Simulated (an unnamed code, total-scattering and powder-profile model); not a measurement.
**Local structure from G(r)**

The sample is crystalline KRuCl3. G(r) = 4πr[ρ(r) − ρ₀] is calculated in real space: each pair gives a Gaussian of variance (Ui + Uj)(1 − δ₂/r² + Qbroad²r²) and weight bi bj/⟨b⟩², damped by exp(−(Qdamp r)²/2) and cut at Qmax. Settings: X-ray weights (bi = Z), Uiso Ru 0.0102, K 0.0109, Cl 0.0133 Å², Qmax 24 Å⁻¹, Qdamp 0.02 Å⁻¹, Qbroad 0.01 Å⁻¹, δ₂ 2.5 Å², r up to 20.0 Å.

r in Å, G in Å⁻²: 0.90 -0.5, 1.05 -0.6, 1.20 -0.6, 1.35 -0.7, 1.50 -0.8, 1.65 -0.9, 1.80 -1.0, 1.95 -1.1, 2.10 -1.1, 2.25 0.0, 2.40 3.2, 2.55 1.9, 2.70 -1.0, 2.85 -1.5, 3.00 -1.6, 3.15 -1.3, 3.30 0.7, 3.45 2.7, 3.60 0.9, 3.75 -1.5, 3.90 -1.9, 4.05 -0.8, 4.20 1.2, 4.35 0.2, 4.50 -1.8, 4.65 -1.5, 4.80 0.8, 4.95 1.2, 5.10 -1.0, 5.25 -0.4, 5.40 3.2, 5.55 3.0, 5.70 -0.3, 5.85 0.3, 6.00 1.7, 6.15 -0.4, 6.30 -2.7, 6.45 -3.3, 6.60 -3.0, 6.75 -0.6, 6.90 2.1, 7.05 1.0, 7.20 1.1, 7.35 2.5, 7.50 0.7, 7.65 -0.1, 7.80 -0.2, 7.95 0.0, 8.10 1.3, 8.25 -0.1, 8.40 -0.9, 8.55 -0.9, 8.70 -0.6, 8.85 0.4, 9.00 1.1, 9.15 1.7, 9.30 -0.9, 9.45 -3.8, 9.60 -4.0, 9.75 -2.6, 9.90 -0.3, 10.05 2.4, 10.20 2.1, 10.35 0.5, 10.50 -0.2, 10.65 0.3, 10.80 1.6, 10.95 3.3, 11.10 3.1, 11.25 1.8, 11.40 -0.9, 11.55 -3.3, 11.70 -4.2, 11.85 -1.6, 12.00 1.3, 12.15 1.0, 12.30 1.2, 12.45 2.3, 12.60 1.7, 12.75 -0.9, 12.90 -3.0, 13.05 -0.3, 13.20 2.8, 13.35 1.0, 13.50 -2.7, 13.65 -4.4, 13.80 -2.9, 13.95 -0.6, 14.10 0.5, 14.25 0.5, 14.40 1.8, 14.55 2.8, 14.70 1.9, 14.85 0.0, 15.00 -0.6, 15.15 -1.9, 15.30 -2.6, 15.45 0.8, 15.60 4.4, 15.75 3.3, 15.90 -0.2, 16.05 -1.0, 16.20 0.6, 16.35 2.0, 16.50 0.4, 16.65 -3.4, 16.80 -5.5, 16.95 -3.9, 17.10 -0.6, 17.25 1.4

Q: Which pairs make the first peaks, at what distances and how many?

| maximum (Å) | G (Å⁻²) | heaviest pairs near it |
| --- | --- | --- |
| 2.44 | 3.5 | Ru–Cl 2.446 Å, 6 per Ru on average |
| 3.46 | 2.7 | K–Cl 3.459 Å, 12 per K on average; Cl–Cl 3.459 Å, 8 per Cl on average |
| 4.23 | 1.3 | Ru–K 4.236 Å, 8 per Ru on average |

Weights bi bj/⟨b⟩² an atom pair: Ru–Ru 3.72, Ru–K 1.61, Ru–Cl 1.44, K–K 0.69, K–Cl 0.62, Cl–Cl 0.56.

Some elements scatter nearly alike (K and Cl), so their split among the neighbours comes from the model, not from G(r).

Below the shortest distance G follows −4πρ₀r with ρ₀ = 0.0427 Å⁻³, a slope of -0.537 Å⁻³. The cut at Qmax adds ripples of period 2π/Qmax = 0.26 Å.

The structure:

Space group Pm-3m (no. 221), a = 4.8913 Å.

| site | atom | x | y | z |
| --- | --- | --- | --- | --- |
| 1a | Ru | 0 | 0 | 0 |
| 1b | K | 1/2 | 1/2 | 1/2 |
| 3d | Cl | 1/2 | 0 | 0 |

A made-up structure: cell and coordinates come from a PBE relaxation of a made-up starting structure.

The run (unnamed code, cell relaxation, PBE, KRuCl3, 5 atoms, k-mesh 5×5×5, cutoff 420 eV) took 8.5 s on 4 threads of Intel Xeon Platinum 8259CL at 2.50GHz (Skylake/Cascade Lake), shared host.

[A formula made up here can match a known compound.]
